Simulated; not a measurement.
# Fe (Im-3m): ballistic conductance, part 2 of 2

Aim: how many channels does Fe (Im-3m) offer at the Fermi level, and how does that depend on direction?

unnamed code; plane-wave DFT, PBE, PAW files, collinear spin; ballistic transport by layer matching (Landauer), zero bias.

So far, lead conductance per cell (G₀): step 3 (current along the normal of (100)) 1.44.

### Step 5. Current along the normal of (111)

The cell is set up so that its first two vectors span the (111) plane. A perfect crystal passes every channel, so the count of right-moving states at the Fermi level is the result.

System of this step: Fe. It takes space group Im-3m (No. 229, cubic). Conventional cell: a = 2.866 Å, b = 2.866 Å, c = 2.866 Å, α = 90.00°, β = 90.00°, γ = 90.00°. Nearest to Fe lie 8 Fe at 2.48 Å. built on the (1 1 1) plane.

File input.yaml:

```yaml
crystal:
  lattice:
    - [4.0538431765, 0.0, 0.0]
    - [-2.0269215883, 3.5107311738, 0.0]
    - [0.0, 0.0, 4.9649236399]
  atoms:
    - { symbol: Fe, position: [0.0, 0.0, 0.0], spin: 3.0 }
    - { symbol: Fe, position: [0.3333333333, 0.6666666667, 0.1666666667], spin: 3.0 }
    - { symbol: Fe, position: [0.6666666667, 0.3333333333, 0.3333333333], spin: 3.0 }
    - { symbol: Fe, position: [0.0, 0.0, 0.5], spin: 3.0 }
    - { symbol: Fe, position: [0.3333333333, 0.6666666667, 0.6666666667], spin: 3.0 }
    - { symbol: Fe, position: [0.6666666667, 0.3333333333, 0.8333333333], spin: 3.0 }
magnetization:
  spin_polarized: true
hamiltonian:
  xc: pbe
scf:
  occupations: { method: fermi_dirac, width: 0.1 }
kpoints:
  mp_grid: { grid: [11, 11, 8] }
output:
  transmission:
    leads: [[0, 0]]
    kmesh: [24, 24]
    e_range: [-0.27, 0.27]
    de: 0.036
```

Command:

```bash
dft run input.yaml --threads 4 --pin off --max-ram 15360MiB --backend cpu --events-out ev --progress --plain --runs-dir out
```

It took 2 min on 4 threads of AMD EPYC 9R45, shared host; peak memory 1 GiB; 6.6 min of CPU time.

Numbers from this step:

* free energy: -26882.9502 eV
* energy at zero smearing: -26882.8516 eV
* magnetization: 13.36 μB
* absolute magnetization: 14.12 μB
* site moments: 2.280, 2.280, 2.280, 2.280, 2.280, 2.280 μB
* cell area: 14.23 Å²
* ballistic conductance of the lead: 1.31e15 S/m²
* estimated errors of the lead's conductance: 0, 1.6, 1.3 % (band edges, k-mesh, distance from neutral)
* lead conductance per cell: 2.399 G₀

Per spin. The open channels, zone mean by energy, zero at the Fermi level:

```csv
energy (eV),lead up,lead down
-0.270,3.66,1.91
-0.234,3.65,1.74
-0.198,3.64,1.71
-0.162,3.69,1.61
-0.126,3.60,1.56
-0.090,3.66,1.49
-0.054,3.58,1.44
-0.018,3.53,1.40
0.018,3.38,1.37
0.054,3.23,1.38
0.090,2.92,1.37
0.126,2.61,1.35
0.162,2.43,1.30
0.198,2.25,1.38
0.234,2.05,1.38
0.270,1.93,1.35
```

Open channels over k1 and k2. At -0.0180 eV from the Fermi level (the log's summary may quote the solved energy on the other side of it), spin up.

Ten even steps from '0' (2.00) to '9' (6.00):
```
555252002525555577997755
550022202220055577999775
720002222220002777999977
752002225222002577999997
522222222222222225999999
502222220502222220599999
500222220220222220057777
722252002202200252227777
752222522500522522225755
522222020025200202222255
550022202055550202220055
550002222525552522220005
555002220205555020222005
555222220200252002022222
755752222522500522522225
777772225200220220025222
577775002222202202222200
599999502222220502222220
599999952222222222222222
779999977520022252220025
777999977720002222220002
557799977555002220222005
555779977555552520025255
555775557755555775557755
```
Columns: k1 (b1) from -0.5 to 0.458; rows upwards: k2 (b2) from -0.5 to 0.458.

Open channels over k1 and k2. At -0.0180 eV from the Fermi level (the log's summary may quote the solved energy on the other side of it), spin down.

Values, 12 rows by 16 columns, each cell a mean:
```
3.50 3.50 2.33 1.00 1.00 1.00 1.33 2.67 3.83 2.83 1.33 0.00 0.00 0.00 0.33 1.67
2.00 2.00 1.67 1.00 1.00 1.00 1.00 1.00 2.00 2.00 1.50 0.17 0.00 0.00 0.00 0.00
1.00 1.00 1.00 1.00 1.00 1.00 1.00 1.00 1.00 1.00 1.00 1.00 0.33 0.00 0.00 0.00
1.00 1.00 1.00 1.00 1.33 2.00 2.00 2.00 1.83 1.17 1.00 1.00 1.00 0.67 0.00 0.00
2.67 1.33 1.00 1.00 1.33 2.00 2.00 2.00 2.00 2.00 1.33 1.00 1.00 1.00 2.83 2.17
3.83 3.50 1.67 1.00 1.33 2.00 2.00 2.00 2.00 2.00 2.00 1.67 1.00 1.00 3.17 3.83
3.33 3.00 2.33 1.00 1.00 1.33 2.00 2.00 2.00 2.00 2.00 2.00 1.00 1.00 1.33 2.67
1.67 1.00 1.33 1.00 1.00 1.00 1.17 1.83 2.00 2.00 2.00 2.00 1.00 1.00 1.00 1.00
0.67 0.00 0.00 0.33 1.00 1.00 1.00 1.00 1.50 1.50 1.50 1.50 1.00 1.00 1.00 1.00
0.67 0.00 0.00 0.00 0.17 0.83 1.00 1.00 1.00 1.00 1.00 1.00 1.00 1.00 1.00 1.00
2.33 0.33 0.00 0.00 0.00 0.00 2.67 3.00 3.00 1.33 1.00 1.00 1.00 1.00 3.17 3.17
3.67 2.67 1.17 0.50 0.50 0.50 2.50 3.50 3.83 3.17 1.67 1.00 1.00 1.00 3.00 3.67
```
Columns: k1 (b1) from -0.5 to 0.458; rows upwards: k2 (b2) from -0.5 to 0.458.

Spin up, k parallel (0, 0); listed up to 1.5 Å⁻¹. Table of Im kz of the slowest decaying states by energy, zero at the Fermi level:

```csv
energy (eV),decay 1 (Å⁻¹),decay 2 (Å⁻¹),decay 3 (Å⁻¹),decay 4 (Å⁻¹)
-0.270,0.662,0.710,0.892,1.08
-0.234,0.666,0.719,0.892,1.09
-0.198,0.669,0.728,0.893,1.11
-0.162,0.672,0.736,0.893,1.12
-0.126,0.675,0.744,0.893,1.14
-0.090,0.679,0.752,0.893,1.15
-0.054,0.682,0.759,0.893,1.16
-0.018,0.685,0.766,0.893,1.18
0.018,0.688,0.773,0.893,1.19
0.054,0.691,0.780,0.893,1.20
0.090,0.0447,0.103,0.694,0.787
0.126,0.0870,0.212,0.697,0.794
0.162,0.114,0.280,0.700,0.800
0.198,0.136,0.333,0.703,0.806
0.234,0.155,0.378,0.706,0.812
0.270,0.171,0.417,0.709,0.818
```

Spin down, k parallel (0, 0); listed up to 1.5 Å⁻¹. The Im kz of the slowest decaying states by energy, zero at the Fermi level:

```
energy (eV)  decay 1 (Å⁻¹)  decay 2 (Å⁻¹)  decay 3 (Å⁻¹)  decay 4 (Å⁻¹)
     -0.270          0.126          0.478          0.619           1.00
     -0.234          0.231          0.483          0.621          0.980
     -0.198          0.306          0.487          0.623          0.954
     -0.162          0.370          0.491          0.624          0.926
     -0.126          0.431          0.495          0.625          0.893
     -0.090          0.494          0.499          0.626          0.853
     -0.054          0.503          0.569          0.626          0.798
     -0.018          0.507          0.627          0.691           1.35
      0.018          0.510          0.626          0.698           1.35
      0.054          0.514          0.626          0.704           1.34
      0.090          0.518          0.626          0.709           1.34
      0.126          0.521          0.625          0.713           1.34
      0.162          0.525          0.624          0.716           1.33
      0.198          0.528          0.622          0.718           1.33
      0.234          0.532          0.621          0.720           1.33
      0.270          0.535          0.619          0.722           1.33
```

The ballistic conductance of the lead is 1.3e15 S/m², 4.5 % over the 1.2e15 S/m² of the last finished run.

### Step 6. Figures of merit

This step: plane-wave DFT, PBE, PAW files, collinear spin; ballistic transport by layer matching (Landauer), zero bias; Drude sums at 300 K from the states by energy.

This step gave:

* neutral level: -0.01574 eV from the run's Fermi level
* DOS at the Fermi level: 1.041 states/eV a cell
* DOS at the Fermi level per atom: 1.041 states/eV an atom
* plasma energies: 6.467, 6.467, 6.467 eV
* r.m.s. Fermi speed: 425434 m/s
* resistivity × relaxation time, principal values: 1.17e-21, 1.17e-21, 1.17e-21 Ω m s
* resistivity × relaxation time: 1.17e-21 Ω m s
* DOS at Fermi up: 0.7872 states/eV a cell
* DOS at Fermi dn: 0.2541 states/eV a cell

Conductivity over relaxation time, 300 K, Cartesian axes of the cell (S/(m s)):

```
854718000000000065536                  -259                   259
                 -259 854718000000000065536                   259
                  259                   259 854718000000000065536
```

The density of states, thermal kernel of 300 K by energy, zero at the neutral level; read off at these points:

```
energy (eV)  density of states, thermal kernel of 300 K (states/eV a cell)
      -1.50                                                           2.10
      -1.35                                                           2.63
      -1.20                                                           3.07
      -1.05                                                           3.65
      -0.95                                                           3.99
      -0.90                                                           4.11
      -0.80                                                           3.07
      -0.65                                                           2.24
      -0.50                                                           1.79
      -0.35                                                           1.58
      -0.20                                                           1.12
      -0.05                                                           1.04
       0.00                                                           1.04
       0.05                                                           1.03
       0.20                                                          0.700
       0.35                                                          0.465
       0.50                                                          0.472
       0.65                                                          0.565
       0.80                                                          0.796
       0.95                                                          0.905
       1.05                                                          0.978
       1.20                                                           1.12
       1.35                                                           1.39
       1.50                                                           1.63
```

Squared plasma energy, xx = yy = zz against chemical potential, zero at the neutral level:

```
chemical potential (eV)  squared plasma energy, xx = yy = zz (eV²)
                  -1.50                                       35.0
                  -1.40                                       38.7
                  -1.30                                       42.4
                  -1.20                                       43.9
                  -1.10                                       43.0
                  -1.00                                       41.2
                  -0.90                                       42.7
                  -0.80                                       48.7
                  -0.65                                       52.7
                  -0.55                                       52.7
                  -0.45                                       51.5
                  -0.35                                       49.3
                  -0.25                                       46.6
                  -0.15                                       44.7
                  -0.05                                       42.9
                   0.00                                       41.8
                   0.05                                       40.6
                   0.15                                       38.2
                   0.25                                       36.8
                   0.35                                       37.1
                   0.45                                       39.2
                   0.55                                       42.1
                   0.65                                       45.4
                   0.80                                       51.5
                   0.90                                       56.0
                   1.00                                       59.9
                   1.10                                       63.2
                   1.20                                       65.7
                   1.30                                       67.4
                   1.40                                       67.8
                   1.50                                       66.7
```

The last column is rho x lambda for a spherical Fermi surface alone. Sharvin, by row:

```
   run  G per area (S/m²)  0.75 / (G per area) (Ω m²)
hkl100            1.36e15                    5.52e-16
hkl110            1.25e15                    6.00e-16
hkl111            1.31e15                    5.74e-16
```

### Step 7. Transmission mesh of span 20 Å

This rung of the mesh ladder takes 10×10 points.

This step: plane-wave DFT, PBE, PAW files, collinear spin; ballistic transport by layer matching (Landauer), zero bias.

System of this step: Fe. It takes space group Im-3m (No. 229, cubic). Conventional cell: a = 2.866 Å, b = 2.866 Å, c = 2.866 Å, α = 90.00°, β = 90.00°, γ = 90.00°. Nearest to Fe lie 8 Fe at 2.48 Å. built on the (1 1 0) plane.

input.yaml, the sections that differ from step 5:

```yaml
crystal:
  lattice:
    - [2.4824618199, 0.0, 0.0]
    - [-0.8274872733, 2.3404874492, 0.0]
    - [0.0, 0.0, 4.0538431765]
  atoms:
    - { symbol: Fe, position: [0.0, 0.0, 0.0], spin: 3.0 }
    - { symbol: Fe, position: [0.5, 0.5, 0.5], spin: 3.0 }
kpoints:
  mp_grid: { grid: [17, 17, 10] }
output:
  transmission:
    leads: [[0, 0]]
    kmesh: [10, 10]
    e_range: [-0.27, 0.27]
    de: 0.036
# magnetization, hamiltonian, scf: as in step 5
```

Elapsed: 9.8 s, on 4 threads; peak memory 0.72 GiB.

The run finished with changed settings (output.transmission.kmesh = [10, 10]); it serves as a test.

### Step 8. Transmission mesh of span 40 Å

This rung of the mesh ladder takes 18×18 points.

Changes to input.yaml since step 7:

```diff
@@ -19,3 +19,3 @@
     leads: [[0, 0]]
-    kmesh: [10, 10]
+    kmesh: [18, 18]
     e_range: [-0.27, 0.27]
```

Run time: 21 s. Hardware: 4 threads; peak memory 0.72 GiB.

The run finished with changed settings (output.transmission.kmesh = [18, 18]); it serves as a test.

### Step 9. Transmission mesh of span 130 Å: output.transmission.kmesh = [56, 56]

This rung of the mesh ladder takes 56×56 points.

Changes to input.yaml since step 8:

```diff
@@ -19,3 +19,3 @@
     leads: [[0, 0]]
-    kmesh: [18, 18]
+    kmesh: [56, 56]
     e_range: [-0.27, 0.27]
```

Run time: 2.5 min. Hardware: 4 threads; peak memory 0.71 GiB.

This step gave:

* free energy: -8960.9842 eV
* energy at zero smearing: -8960.9518 eV
* magnetization: 4.450 μB
* absolute magnetization: 4.702 μB
* site moments: 2.278, 2.278 μB
* cell area: 5.810 Å²
* ballistic conductance of the lead: 1.26e15 S/m²
* estimated errors of the lead's conductance: 0, 1.2, 1 % (band edges, k-mesh, distance from neutral)
* lead conductance per cell: 0.9431 G₀

Per spin. Table of open channels, zone mean by energy, zero at the Fermi level:

| energy (eV) | lead up | lead down |
| --- | --- | --- |
| -0.270 | 1.48 | 0.762 |
| -0.234 | 1.49 | 0.718 |
| -0.198 | 1.46 | 0.673 |
| -0.162 | 1.42 | 0.656 |
| -0.126 | 1.44 | 0.625 |
| -0.090 | 1.38 | 0.588 |
| -0.054 | 1.38 | 0.592 |
| -0.018 | 1.36 | 0.557 |
| 0.018 | 1.33 | 0.546 |
| 0.054 | 1.27 | 0.541 |
| 0.090 | 1.15 | 0.543 |
| 0.126 | 1.05 | 0.527 |
| 0.162 | 0.951 | 0.524 |
| 0.198 | 0.872 | 0.533 |
| 0.234 | 0.816 | 0.527 |
| 0.270 | 0.745 | 0.526 |

Open channels over k1 and k2. At -0.0180 eV from the Fermi level (the log's summary may quote the solved energy on the other side of it), spin up.

Ten even steps from '0' (0.00) to '9' (2.95), each cell a mean:
```
757745666666666666666666654468
579845666666662146666666666654
365555421133543335322210000463
365466665333333333320000000464
666366666643333333332000000466
666246666665333333333320000566
666224666666533333333331001666
666523356666643333333333201666
666633334666664333333333342666
666443333345666333333333335466
661143333333456543333333334046
663243333333333666533333334156
666543333333333466665333335666
666513333333333356666643333666
666500233333333335666665332666
666500023333333333566666641466
666100001333333333346666663466
466100000023333333334666665466
356100000002433333322346666354
346322224555541126654233445886
665566666666665366666666665976
785334666666666666666666533567
```
Columns: k1 (b1) from -0.5 to 0.482; rows upwards: k2 (b2) from -0.5 to 0.482.

Open channels over k1 and k2. At -0.0180 eV from the Fermi level (the log's summary may quote the solved energy on the other side of it), spin down.

Ten even steps from '0' (0.00) to '9' (2.40), each cell a mean:
```
888544440000068888100034444578
887444442000014884000044444447
444444444000000000000044444444
444444444000000000000244444444
444444447000000000000144444444
223555569000000000000133443332
000000122000000000000000110000
000000000000000000000000000000
000000000000334433100000000012
841000000000478874300000000388
886000000000688888300000000588
888100000000578888300000000078
684000000000447874300000000003
000000000000111111100000000000
000000000000000000000000000000
011122212000000000000365222200
344444442000000000000464444433
444444444000000000000164444444
444444443000000000000064444444
544444442000012100000064444455
874444442000388860000024444688
888444440000388884000024444688
```
Columns: k1 (b1) from -0.5 to 0.482; rows upwards: k2 (b2) from -0.5 to 0.482.

Spin up, k parallel (0, 0); listed up to 1.5 Å⁻¹. The Im kz of the slowest decaying states by energy, zero at the Fermi level:

```csv
energy (eV),decay 1 (Å⁻¹),decay 2 (Å⁻¹),decay 3 (Å⁻¹),decay 4 (Å⁻¹)
-0.270,0.624,0.834,0.983,1.03
-0.234,0.634,0.849,0.997,1.03
-0.198,0.643,0.864,1.01,1.04
-0.162,0.652,0.878,1.02,1.04
-0.126,0.661,0.892,1.03,1.05
-0.090,0.670,0.905,1.04,1.06
-0.054,0.678,0.918,1.05,1.06
-0.018,0.686,0.931,1.06,1.07
0.018,0.694,0.943,1.07,1.07
0.054,0.701,0.955,1.08,1.08
0.090,0.709,0.966,1.08,1.09
0.126,0.716,0.977,1.09,1.10
0.162,0.723,0.988,1.09,1.11
0.198,0.730,0.999,1.10,1.11
0.234,0.737,1.01,1.10,1.12
0.270,0.744,1.02,1.11,1.13
```

Spin down, k parallel (0, 0); listed up to 1.5 Å⁻¹. Im kz of the slowest decaying states against energy, zero at the Fermi level:

| energy (eV) | decay 1 (Å⁻¹) | decay 2 (Å⁻¹) | decay 3 (Å⁻¹) |
| --- | --- | --- | --- |
| -0.270 | 0.103 | 0.330 | 1.43 |
| -0.234 | 0.189 | 0.394 | 1.43 |
| -0.198 | 0.246 | 0.430 | 1.42 |
| -0.162 | 0.291 | 0.456 | 1.41 |
| -0.126 | 0.329 | 0.475 | 1.41 |
| -0.090 | 0.363 | 0.491 | 1.40 |
| -0.054 | 0.393 | 0.504 | 1.40 |
| -0.018 | 0.420 | 0.514 | 1.39 |
| 0.018 | 0.445 | 0.523 | 1.38 |
| 0.054 | 0.468 | 0.531 | 1.38 |
| 0.090 | 0.490 | 0.537 | 1.37 |
| 0.126 | 0.511 | 0.542 | 1.36 |
| 0.162 | 0.530 | 0.546 | 1.36 |
| 0.198 | 0.549 | 0.549 | 1.35 |
| 0.234 | 0.552 | 0.566 | 1.34 |
| 0.270 | 0.554 | 0.583 | 1.33 |

### Step 10. Conductance against the mesh

This step: plane-wave DFT, PBE, PAW files, collinear spin; ballistic transport by layer matching (Landauer), zero bias; conductance against the mesh across the current.

Ballistic conductance of the lead against span of the mesh:

| span of the mesh (Å) | ballistic conductance of the lead (S/m²) |
| --- | --- |
| 20.0 | 1.1e15 |
| 40.0 | 1.2e15 |
| 80.0 | 1.2e15 |
| 130.0 | 1.3e15 |

### Step 11. What came out

| Property | Result |
| --- | --- |
| Sharvin conductance along the normal of (100) | 1.4e15 S/m² |
| Sharvin conductance along the normal of (110) | 1.2e15 S/m² |
| Sharvin conductance along the normal of (111) | 1.3e15 S/m² |
| DOS at the Fermi level per atom | 1.04 states/eV an atom |
| r.m.s. Fermi speed | 4.3e5 m/s |
| resistivity × relaxation time | 1.2e-21 Ω m s |

**Reading.** Fe (Im-3m) conducts ballistically at 1.2 to 1.4×10¹⁵ S/m², near copper's free-electron value, G0 k_F²/4π = 1.14×10¹⁵ S/m² for k_F = 1.36 Å⁻¹. The mean over these directions is 1.3×10¹⁵ S/m²; for a spherical Fermi surface 3/(4 G/A) would give ρλ = 5.7×10⁻¹⁶ Ω m², and narrow wires want a small ρλ. The best direction conducts 8.7 % more than the worst, well beyond the error estimate of up to 2.6 % for each. Along the first direction spin up carries 69 % of the channels, in the thermal mean. This Fermi surface has several sheets, so the spherical formula is a guide alone. With the measured resistivity, 9.98 µΩ cm at 300 K (CRC Handbook of Chemistry and Physics, 84th ed., 2003, Electrical Resistivity of Pure Metals), ρτ gives a relaxation time of 12 fs and a mean free path near 5.0 nm. A ballistic conductance counts channels; it says nothing of how often electrons scatter. One magnetic start was tried, and the two spins conduct in parallel without mixing.

[Logs are printed without paths, hosts, clocks, repeated set-up lines and the standing remarks that a program may print on its own settings, such as how far it seeks lower states.]

[Hosts, paths, dates, database ids (printed as entryN), source tags and the programs' standing remarks are cut or masked in the printed files.]
